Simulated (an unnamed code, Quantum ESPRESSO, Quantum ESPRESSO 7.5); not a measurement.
# The work function of Au(100), 5 layers, one monolayer of Na on hollow sites, level by level

How much energy does it take to lift an electron out of Au(100), 5 layers, one monolayer of Na on hollow sites, and how far do the settings matter?

Calculated with Quantum ESPRESSO 7.5; plane-wave DFT, PBE, GBRV ultrasoft pseudopotentials (geometry and cross-check by the unnamed code with PAW datasets; geometry under PBE).

## Step 1: The starting structure

The cell holds 6 atoms: 5 Au and 1 Na. Cell: a = 2.885 Å, b = 2.885 Å, c = 27.160 Å, α = 90.0°, β = 90.0°, γ = 90.0°. It derives from Au. Vacuum lies along c.

## Step 2: Geometry from the unnamed code

A relaxation in the unnamed code fixes the structure of this slab for the runs on it.

File input.yaml:

```yaml
crystal:
  lattice:
    - [2.8849956672, 0.0, 0.0]
    - [0.0, 2.8849956672, 0.0]
    - [0.0, 0.0, 27.16]
  atoms:
    - { symbol: Au, position: [0.0, 0.0, 0.3055964654] }
    - { symbol: Au, position: [0.5, 0.5, 0.3807069219] }
    - { symbol: Au, position: [0.0, 0.0, 0.4558173785] }
    - { symbol: Au, position: [0.5, 0.5, 0.5309278351] }
    - { symbol: Au, position: [0.0, 0.0, 0.6060382916] }
    - { symbol: Na, position: [0.5, 0.5, 0.6880278469] }
kpoints:
  mp_grid: { grid: [8, 8, 1] }
hamiltonian:
  xc: pbe
scf:
  occupations: { method: fermi_dirac, width: 0.1 }
  convergence: { dr2_threshold: 1.0e-08 }
efield:
  axis: 3
  dipole_correction: true
  ramp_position: 0.97
  ramp_width: 0.04
relax:
  f_tol: 0.01
  constraints: [{ sites: [0, 1, 2] }]
output:
  write_potential: true
  write_density: true
  volumetric_format: npy
```

Command:

```
dft run input.yaml --threads 4 --pin off --max-ram 8192MiB --backend cpu --events-out ev --progress --plain --runs-dir out
```

Numbers of over 12 decimals in the logs are rounded to 6 here.

Log:

```text
Engine: dft, aarch64-unknown-linux-gnu
Pseudopotentials: kind: paw
Pseudopotential: Au, paw, valence charge 19, recommended cutoff 420 eV (normal), Au.paw
Pseudopotential: Na, paw, valence charge 9, recommended cutoff 420 eV (normal), Na.paw
Functional definition: PBE
  parameter kappa = 0.804
  parameter beta = 0.066725
  exchange = pbe_x(kappa = kappa, mu = beta*pi^2/3)
  correlation = pbe_c(beta = beta)
Crystal: 6 atoms, lattice volume = 226.058 Å³
Basis set: ecut = 420 eV, 4407 PW (Γ), exchange–correlation on 40×40×384 points (8 copies of the dense FFT grid, shifted against one another)
Bands: 63, of which v1, the nominal top of the filled ones, is band 52 counted from 1 (51 counted from 0)
Symmetry: 8 space group operations
Space group: P4mm (ITA 99), of the structure as read, at distance tolerance 6.1e-5 Å
k-points: 15 of 64
Non-local potential: Au, projectors of the file, l = 0: 3, l = 1: 2, l = 2: 2, l = 3: 1
Non-local potential: Na, projectors of the file, l = 0: 3, l = 1: 2, l = 2: 1
PAW form: soft (Blöchl's): semilocal exchange-correlation on the pseudo side does not see the compensation charge
PAW one-centre angular grid: Au, 590 points (default); XC on 64 Gauss nodes
PAW one-centre angular grid: Na, 110 points (default); XC on 64 Gauss nodes
Initial density: superposition of atomic densities (neutral atoms: chi_scale 0, normalization atom), corrected by the library's trained network
Initial wavefunctions: pseudopotential atomic-orbital guess
Functional: x = pbe(κ = 0.804, μ = 0.219515), c = pbe(β = 0.066725)
SCF iter   1: F=—  HF=-67232.474047 eV  |F-HF|=—  |Δ(HF+E_count)|=         —  Δρ=4.60e-3  dr2=1.78e0  ethr=1.77e-3  p=0.081 e·Å  D=6.52e-2 V/Å  ΔV_dip=-1.77 eV  dr2_dipole=4.32e-1  V_vac-E_F(+/−)=2.86/4.64 eV  ⟨swp⟩=8.0  Hψ=4014  notcnv=0  defer=14
efield: sawtooth ramp at fractional position 0.9700 (set: `efield.ramp_position`, or a place that a band, a saddle search or an elastic batch's reference lends), width 0.0400; the density the first Hamiltonian is built on has a dipole p = 0.081 e·Å; the dipole correction subtracts the counter field D = 6.52e-2 V/Å, which shifts the + side's vacuum level by -1.77 eV against the − side's; the planar-averaged density in the ramp window peaks in size at 8.6e-5 e/Å³
preconditioner: auto → LDOS  [metal: Δε(μ)=0.006 eV  Ē_g=10.436 eV  σ=0.100 eV  W_gap=0.01  n_scr=56 (ndim 8)  ℏωp=19.4 eV  f_vac=0.513  D(μ)=3.20/eV (n_scr^D=12)  β→1.0]
SCF iter   2: F=—  HF=-67232.412304 eV  |F-HF|=—  |Δ(HF+E_count)|=   6.17e-2  Δρ=2.18e-3  dr2=1.24e-1  ethr=1.71e-3  p=0.093 e·Å  D=7.45e-2 V/Å  ΔV_dip=-2.02 eV  dr2_dipole=5.27e-2  V_vac-E_F(+/−)=2.95/4.97 eV  ⟨swp⟩=1.9  Hψ=1159  notcnv=0  defer=31
SCF iter   3: F=—  HF=-67232.409784 eV  |F-HF|=—  |Δ(HF+E_count)|=   2.52e-3  Δρ=1.66e-3  dr2=3.05e-2  ethr=1.19e-4  p=0.085 e·Å  D=6.81e-2 V/Å  ΔV_dip=-1.85 eV  dr2_dipole=2.67e-3  V_vac-E_F(+/−)=3.06/4.91 eV  ⟨swp⟩=2.0  Hψ=1263  notcnv=0  defer=32
SCF iter   4: F=—  HF=-67232.406584 eV  |F-HF|=—  |Δ(HF+E_count)|=   3.20e-3  Δρ=2.86e-4  dr2=6.83e-4  ethr=2.94e-5  p=0.088 e·Å  D=7.03e-2 V/Å  ΔV_dip=-1.91 eV  dr2_dipole=4.10e-4  V_vac-E_F(+/−)=3.08/4.99 eV  ⟨swp⟩=2.0  Hψ=1214  notcnv=0  defer=32
SCF iter   5: F=—  HF=-67232.406664 eV  |F-HF|=—  |Δ(HF+E_count)|=   7.97e-5  Δρ=1.46e-4  dr2=1.01e-4  ethr=6.56e-7  p=0.086 e·Å  D=6.90e-2 V/Å  ΔV_dip=-1.87 eV  dr2_dipole=1.32e-5  V_vac-E_F(+/−)=3.11/4.98 eV  ⟨swp⟩=2.1  Hψ=1363  notcnv=0  defer=32
SCF iter   6: F=—  HF=-67232.406651 eV  |F-HF|=—  |Δ(HF+E_count)|=   1.30e-5  Δρ=4.05e-5  dr2=1.00e-5  ethr=9.67e-8  p=0.086 e·Å  D=6.87e-2 V/Å  ΔV_dip=-1.87 eV  dr2_dipole=1.38e-6  V_vac-E_F(+/−)=3.12/4.98 eV  ⟨swp⟩=2.1  Hψ=1329  notcnv=0  defer=32
SCF iter   7: F=—  HF=-67232.406603 eV  |F-HF|=—  |Δ(HF+E_count)|=   4.79e-5  Δρ=1.89e-5  dr2=2.02e-6  ethr=9.62e-9  p=0.086 e·Å  D=6.84e-2 V/Å  ΔV_dip=-1.86 eV  dr2_dipole=4.84e-9  V_vac-E_F(+/−)=3.12/4.98 eV  ⟨swp⟩=2.3  Hψ=1477  notcnv=0  defer=32
SCF iter   8: F=—  HF=-67232.406593 eV  |F-HF|=—  |Δ(HF+E_count)|=   9.96e-6  Δρ=7.99e-6  dr2=5.08e-7  ethr=1.95e-9  p=0.085 e·Å  D=6.84e-2 V/Å  ΔV_dip=-1.86 eV  dr2_dipole=2.08e-8  V_vac-E_F(+/−)=3.13/4.98 eV  ⟨swp⟩=2.1  Hψ=1366  notcnv=0  defer=32
SCF iter   9: F=—  HF=-67232.406593 eV  |F-HF|=—  |Δ(HF+E_count)|=   1.14e-7  Δρ=5.09e-6  dr2=1.45e-7  ethr=4.88e-10  p=0.085 e·Å  D=6.83e-2 V/Å  ΔV_dip=-1.86 eV  dr2_dipole=8.92e-9  V_vac-E_F(+/−)=3.13/4.98 eV  ⟨swp⟩=2.0  Hψ=1335  notcnv=0  defer=32
SCF iter  10: F=—  HF=-67232.406593 eV  |F-HF|=—  |Δ(HF+E_count)|=  5.38e-10  Δρ=1.51e-6  dr2=2.01e-8  ethr=1.39e-10  p=0.085 e·Å  D=6.83e-2 V/Å  ΔV_dip=-1.86 eV  dr2_dipole=8.57e-11  V_vac-E_F(+/−)=3.13/4.98 eV  ⟨swp⟩=2.0  Hψ=1330  notcnv=0  defer=32
SCF iter  11: F=-67232.406593 eV  HF=-67232.406593 eV  |F-HF|=1.85e-9  |Δ(HF+E_count)|=   1.06e-8  Δρ=6.72e-7  dr2=2.22e-9  ethr=9.62e-12  p=0.085 e·Å  D=6.83e-2 V/Å  ΔV_dip=-1.85 eV  dr2_dipole=1.82e-11  V_vac-E_F(+/−)=3.13/4.98 eV  ⟨swp⟩=9.9  Hψ=6091  notcnv=0
SCF 1 converged in 11 iterations: F = -67232.406593 eV  dr2 = 2.22e-9
  greatest PAW one-centre occupation: 1.000 electrons in one spin orbital (limit 2), on the Au atom at site 4 (counted from 0), in its partial waves of l = 0
relax step   1: F+E_penalty+E_count = -67232.40659315 eV  Δ(F+E_penalty+E_count) = +0.000e0 eV  max|allowed force component| = 5.483e-1 eV/Å  Δτ_max = 0.0000 Å  (11 SCF iters, accepted)
Initial density: handed on by an earlier stage of this run
Initial wavefunctions: those handed on with the density
iter 1 solved again at ethr=8.85e-5 eV; its pass at ethr=3.10e-3 eV (dr2=9.21e-2 eV) is discarded
SCF iter   1: F=—  HF=-67232.485812 eV  |F-HF|=—  |Δ(HF+E_count)|=         —  Δρ=6.09e-3  dr2=8.69e-2  ethr=8.85e-5  p=0.085 e·Å  D=6.83e-2 V/Å  ΔV_dip=-1.85 eV  dr2_dipole=4.23e-3  V_vac-E_F(+/−)=3.17/5.02 eV  ⟨swp⟩=1.9  Hψ=3689  notcnv=0  defer=35
efield: sawtooth ramp at fractional position 0.9700 (set: `efield.ramp_position`, or a place that a band, a saddle search or an elastic batch's reference lends), width 0.0400; the density the first Hamiltonian is built on has a dipole p = 0.085 e·Å; the dipole correction subtracts the counter field D = 6.83e-2 V/Å, which shifts the + side's vacuum level by -1.85 eV against the − side's; the planar-averaged density in the ramp window peaks in size at 8.7e-6 e/Å³
preconditioner: auto → LDOS  [metal: Δε(μ)=0.043 eV  Ē_g=10.599 eV  σ=0.100 eV  W_gap=0.11  n_scr=56 (ndim 8)  ℏωp=19.4 eV  f_vac=0.505  D(μ)=3.13/eV (n_scr^D=12)  β→1.0]
[...]
SCF iter   5: F=—  HF=-67232.474022 eV  |F-HF|=—  |Δ(HF+E_count)|=   2.59e-4  Δρ=8.54e-5  dr2=3.46e-5  ethr=1.55e-6  p=0.085 e·Å  D=6.79e-2 V/Å  ΔV_dip=-1.84 eV  dr2_dipole=2.60e-6  V_vac-E_F(+/−)=3.16/5.00 eV  ⟨swp⟩=2.0  Hψ=1376  notcnv=0  defer=33
SCF iter   6: F=—  HF=-67232.473946 eV  |F-HF|=—  |Δ(HF+E_count)|=   7.60e-5  Δρ=2.01e-5  dr2=3.82e-6  ethr=3.33e-8  p=0.085 e·Å  D=6.80e-2 V/Å  ΔV_dip=-1.85 eV  dr2_dipole=2.16e-7  V_vac-E_F(+/−)=3.16/5.00 eV  ⟨swp⟩=2.9  Hψ=1498  notcnv=0  defer=33
SCF iter   7: F=—  HF=-67232.473909 eV  |F-HF|=—  |Δ(HF+E_count)|=   3.77e-5  Δρ=1.56e-5  dr2=1.38e-6  ethr=3.67e-9  p=0.085 e·Å  D=6.82e-2 V/Å  ΔV_dip=-1.85 eV  dr2_dipole=6.80e-10  V_vac-E_F(+/−)=3.15/5.00 eV  ⟨swp⟩=2.0  Hψ=1317  notcnv=0  defer=33
SCF iter   8: F=—  HF=-67232.473908 eV  |F-HF|=—  |Δ(HF+E_count)|=   1.13e-7  Δρ=4.99e-6  dr2=1.36e-7  ethr=1.33e-9  p=0.085 e·Å  D=6.83e-2 V/Å  ΔV_dip=-1.85 eV  dr2_dipole=2.87e-9  V_vac-E_F(+/−)=3.15/5.00 eV  ⟨swp⟩=2.0  Hψ=1316  notcnv=0  defer=33
SCF iter   9: F=—  HF=-67232.473909 eV  |F-HF|=—  |Δ(HF+E_count)|=   3.64e-8  Δρ=1.95e-6  dr2=2.89e-8  ethr=1.31e-10  p=0.085 e·Å  D=6.83e-2 V/Å  ΔV_dip=-1.86 eV  dr2_dipole=2.19e-9  V_vac-E_F(+/−)=3.15/5.00 eV  ⟨swp⟩=2.2  Hψ=1354  notcnv=0  defer=33
SCF iter  10: F=-67232.473909 eV  HF=-67232.473909 eV  |F-HF|=5.82e-10  |Δ(HF+E_count)|=   7.14e-9  Δρ=1.13e-6  dr2=5.92e-9  ethr=9.62e-12  p=0.085 e·Å  D=6.83e-2 V/Å  ΔV_dip=-1.86 eV  dr2_dipole=4.26e-10  V_vac-E_F(+/−)=3.15/5.00 eV  ⟨swp⟩=10.0  Hψ=6200  notcnv=0
SCF 3 converged in 10 iterations: F = -67232.473909 eV  dr2 = 5.92e-9
relax step   3: F+E_penalty+E_count = -67232.47390851 eV  Δ(F+E_penalty+E_count) = -1.156e-2 eV  max|allowed force component| = 1.288e-2 eV/Å  Δτ_max = 0.1322 Å  (10 SCF iters, accepted)
SCF iter   1: F=—  HF=-67232.474111 eV  |F-HF|=—  |Δ(HF+E_count)|=         —  Δρ=3.06e-4  dr2=2.37e-4  ethr=3.04e-6  p=0.085 e·Å  D=6.83e-2 V/Å  ΔV_dip=-1.86 eV  dr2_dipole=7.76e-7  V_vac-E_F(+/−)=3.15/5.01 eV  ⟨swp⟩=3.0  Hψ=1838  notcnv=0  defer=34
efield: sawtooth ramp at fractional position 0.9700 (set: `efield.ramp_position`, or a place that a band, a saddle search or an elastic batch's reference lends), width 0.0400; the density the first Hamiltonian is built on has a dipole p = 0.085 e·Å; the dipole correction subtracts the counter field D = 6.83e-2 V/Å, which shifts the + side's vacuum level by -1.86 eV against the − side's; the planar-averaged density in the ramp window peaks in size at 7.4e-6 e/Å³
preconditioner: auto → LDOS  [metal: Δε(μ)=0.030 eV  Ē_g=10.568 eV  σ=0.100 eV  W_gap=0.07  n_scr=56 (ndim 8)  ℏωp=19.4 eV  f_vac=0.501  D(μ)=3.28/eV (n_scr^D=14)  β→1.0]
SCF iter   2: F=—  HF=-67232.474091 eV  |F-HF|=—  |Δ(HF+E_count)|=   1.99e-5  Δρ=1.74e-4  dr2=2.14e-4  ethr=2.28e-7  p=0.085 e·Å  D=6.83e-2 V/Å  ΔV_dip=-1.86 eV  dr2_dipole=3.60e-5  V_vac-E_F(+/−)=3.15/5.01 eV  ⟨swp⟩=2.3  Hψ=1786  notcnv=0  defer=34
SCF iter   3: F=—  HF=-67232.474062 eV  |F-HF|=—  |Δ(HF+E_count)|=   2.91e-5  Δρ=4.95e-5  dr2=8.72e-6  ethr=2.06e-7  p=0.085 e·Å  D=6.84e-2 V/Å  ΔV_dip=-1.86 eV  dr2_dipole=1.75e-6  V_vac-E_F(+/−)=3.15/5.00 eV  ⟨swp⟩=2.0  Hψ=1557  notcnv=0  defer=34
SCF iter   4: F=—  HF=-67232.473989 eV  |F-HF|=—  |Δ(HF+E_count)|=   7.28e-5  Δρ=3.07e-5  dr2=3.98e-6  ethr=8.39e-9  p=0.085 e·Å  D=6.84e-2 V/Å  ΔV_dip=-1.86 eV  dr2_dipole=1.52e-7  V_vac-E_F(+/−)=3.15/5.00 eV  ⟨swp⟩=3.0  Hψ=1844  notcnv=0  defer=34
SCF iter   5: F=—  HF=-67232.473988 eV  |F-HF|=—  |Δ(HF+E_count)|=   7.18e-7  Δρ=9.88e-6  dr2=4.80e-7  ethr=3.83e-9  p=0.085 e·Å  D=6.84e-2 V/Å  ΔV_dip=-1.86 eV  dr2_dipole=1.90e-8  V_vac-E_F(+/−)=3.15/5.00 eV  ⟨swp⟩=2.1  Hψ=1249  notcnv=0  defer=34
SCF iter   6: F=—  HF=-67232.473988 eV  |F-HF|=—  |Δ(HF+E_count)|=   6.23e-8  Δρ=1.79e-6  dr2=3.10e-8  ethr=4.62e-10  p=0.085 e·Å  D=6.84e-2 V/Å  ΔV_dip=-1.86 eV  dr2_dipole=1.69e-12  V_vac-E_F(+/−)=3.15/5.00 eV  ⟨swp⟩=2.1  Hψ=1466  notcnv=0  defer=34
SCF iter   7: F=-67232.473988 eV  HF=-67232.473988 eV  |F-HF|=5.25e-9  |Δ(HF+E_count)|=  5.82e-10  Δρ=1.55e-6  dr2=9.40e-9  ethr=9.62e-12  p=0.085 e·Å  D=6.84e-2 V/Å  ΔV_dip=-1.86 eV  dr2_dipole=1.84e-10  V_vac-E_F(+/−)=3.15/5.00 eV  ⟨swp⟩=10.0  Hψ=6375  notcnv=0
SCF 4 converged in 7 iterations: F = -67232.473988 eV  dr2 = 9.40e-9
relax step   4: F+E_penalty+E_count = -67232.47398813 eV  Δ(F+E_penalty+E_count) = -7.962e-5 eV  max|allowed force component| = 1.232e-3 eV/Å  Δτ_max = 0.0086 Å  (7 SCF iters, accepted)
NSCF: frozen V_eff on 15 k-points
the band table was solved once a step of the walk had ended and its energy, with any forces and stress, was formed, with the checks that follow a solve (4822 applications of the Hamiltonian). They found nothing against the state; the energy, forces and stress were not computed again (output.eigenvalues in the input reference)
WARN: The output density's exchange-correlation potential varies sharply where the density is thin. Do not read a vacuum level from v_tot or v_xc, or from such a field of the output density. On a cell that repeats whose density bears no net charge and no dipole along the vacuum's axis use v_es (v_loc + v_h of the components); under efield.dipole_correction with no amplitude use v_es + v_field, which holds any externa [...]
SCF converged after 7 iterations
Free energy (F): -67232.473988 eV
Harris-Foulkes:  -67232.473988 eV  (|F-HF|=5.25e-9)
Internal energy: -67232.373069 eV  (E = F + TS)
E sigma→0 (E₀):  -67232.423529 eV
Entropy (-TS):   -0.100919 eV (-16.820 meV/atom)
Fermi energy:    6.076428 eV
Dipole field:    D = 0.068420 V/Å  (p = 0.085476 e·Å, saw-weighted, corrected)
Work function:   Φ+ = 3.1464 eV   Φ− = 5.0048 eV
Levels:          The Fermi level and band energies are counted from a zero that moves with the ramp; work functions are not
--- Per-component energies (eV) ---
  E_band       = -2607.386296
  E_kinetic    = 3143.968204
  E_local      = -181414.942033  (includes V_loc(G=0)·N_el)
  E_nonlocal   = 486.381602
  E_hartree    = 89223.837154
  E_xc         = -1177.733043
  E_vxc        = -1424.376947  (∫ρ·V_xc dr)
  E_paw        = -48796.863755  (= ΣΔE_a)
  E_vpaw       = -1848.155696  (= ΣTr[D̂ρ^β])
  E_aug_tail   = 0.007196  (compensation charges beyond the density's cutoff)
  E_efield     = 0.002924  (sawtooth field / dipole correction)
  E_vefield    = 2.062889  (∫n·V_field dr)
  E_ewald      = 71302.968683
  E_smearing   = -0.100919  (= −TS)
  E_closure    = -0.000000  (closes the sum)
  Σ components = -67232.473988   (vs F -67232.473988, Δ=0.00e0)
--- Forces (eV/Å), atoms counted from 1 ---
  atom   1  Au     0.00000000     0.00000000    -0.35715228
  atom   2  Au     0.00000000     0.00000000    -0.11235521
  atom   3  Au     0.00000000     0.00000000     0.46895285
  atom   4  Au     0.00000000     0.00000000    -0.00104462
  atom   5  Au    -0.00000000     0.00000000     0.00123184
  atom   6  Na    -0.00000000     0.00000000     0.00039026
  max |Σ_I F_I| component: 2.28e-5 eV/Å
--- Band table (eV; the first three rows and the last of 15) ---
  k-point 0: bands = [... 48 lower, 3.6070, 3.8584, 4.1136, 4.2036, 4.2036, 4.2189, 5.8070, 6.9327, ... 7 higher]
  k-point 1: bands = [... 48 lower, 3.6523, 3.7983, 3.9559, 3.9891, 4.2411, 5.0272, 6.3050, 7.7731, ... 7 higher]
  k-point 2: bands = [... 48 lower, 3.4961, 3.6813, 3.9930, 4.1571, 4.7794, 6.0079, 7.4262, 9.2484, ... 7 higher]
  k-point 14: bands = [... 48 lower, 4.8717, 7.8917, 7.8917, 9.4298, 9.4298, 9.9129, 11.0786, 11.1492, ... 7 higher]
--- Relaxed structure (4 steps of the walk, 4 accepted, 0 SCFs on fresh bases) ---
  F+E_penalty+E_count = -67232.47398813 eV   max|allowed force component| = 1.232e-3 eV/Å
  atoms:
    - { symbol: Au, position: [0.0, 0.0, 0.305596] }
    - { symbol: Au, position: [0.5, 0.5, 0.3807069219] }
    - { symbol: Au, position: [0.0, 0.0, 0.4558173785] }
    - { symbol: Au, position: [0.5, 0.5, 0.534892] }
    - { symbol: Au, position: [0, 0.0, 0.616090] }
    - { symbol: Na, position: [0.5, 0.5, 0.698232] }
```

Elapsed: 16 s, on 4 threads of Arm Neoverse V2, shared host; peak memory 0.66 GiB; 61 s of CPU time.

Relaxation path:

```csv
step,energy less that of the first step (eV),largest force component (eV/Å)
1,0.0000,0.5483
2,-0.0558,0.1912
3,-0.0673,0.0129
4,-0.0674,0.0012
```

Forces are held to the 8 operations that the run works with; a distortion that breaks them can't arise in this run.

The atoms that moved most (Å):

```csv
atom,dx,dy,dz,length
Na6,0.000,0.000,0.277,0.277
Au5,0.000,0.000,0.273,0.273
Au4,0.000,0.000,0.108,0.108
```

The relaxed structure:

```xyz
6
Lattice="2.8850 0.0000 0.0000 0.0000 2.8850 0.0000 0.0000 0.0000 27.1600" Properties=species:S:1:pos:R:3
Au    0.0000    0.0000    8.3000
Au    1.4425    1.4425   10.3400
Au    0.0000    0.0000   12.3800
Au    1.4425    1.4425   14.5277
Au    0.0000    0.0000   16.7330
Na    1.4425    1.4425   18.9640
```

The relaxation lowers the energy by 11 meV an atom. Held were the atoms numbered 1, 2 and 3; the forces quoted are those on the free ones.

This step gave:

```
free energy                     : -67232.4740 eV
energy at zero smearing         : -67232.4235 eV
smearing term TS                : 0.1009 eV
Fermi energy                    : 6.076 eV
symmetry operations             : 8
work function of the upper face : 3.146 eV
work function of the lower face : 5.005 eV
dipole along the normal         : 0.08548 e·Å
```

(Continued in part 2 of 6.)

[Logs are printed without paths, hosts, clocks, repeated set-up lines and the standing remarks that a program may print on its own settings, such as how far it seeks lower states.]

[Hosts, paths, dates, database ids (printed as entryN), source tags and the programs' standing remarks are cut or masked in the printed files.]

[Maps of the electrostatic potential energy from the unnamed code leave out the sawtooth potential of an applied field or a dipole correction, so their vacuum need not be flat; planar profiles and work functions include it.]
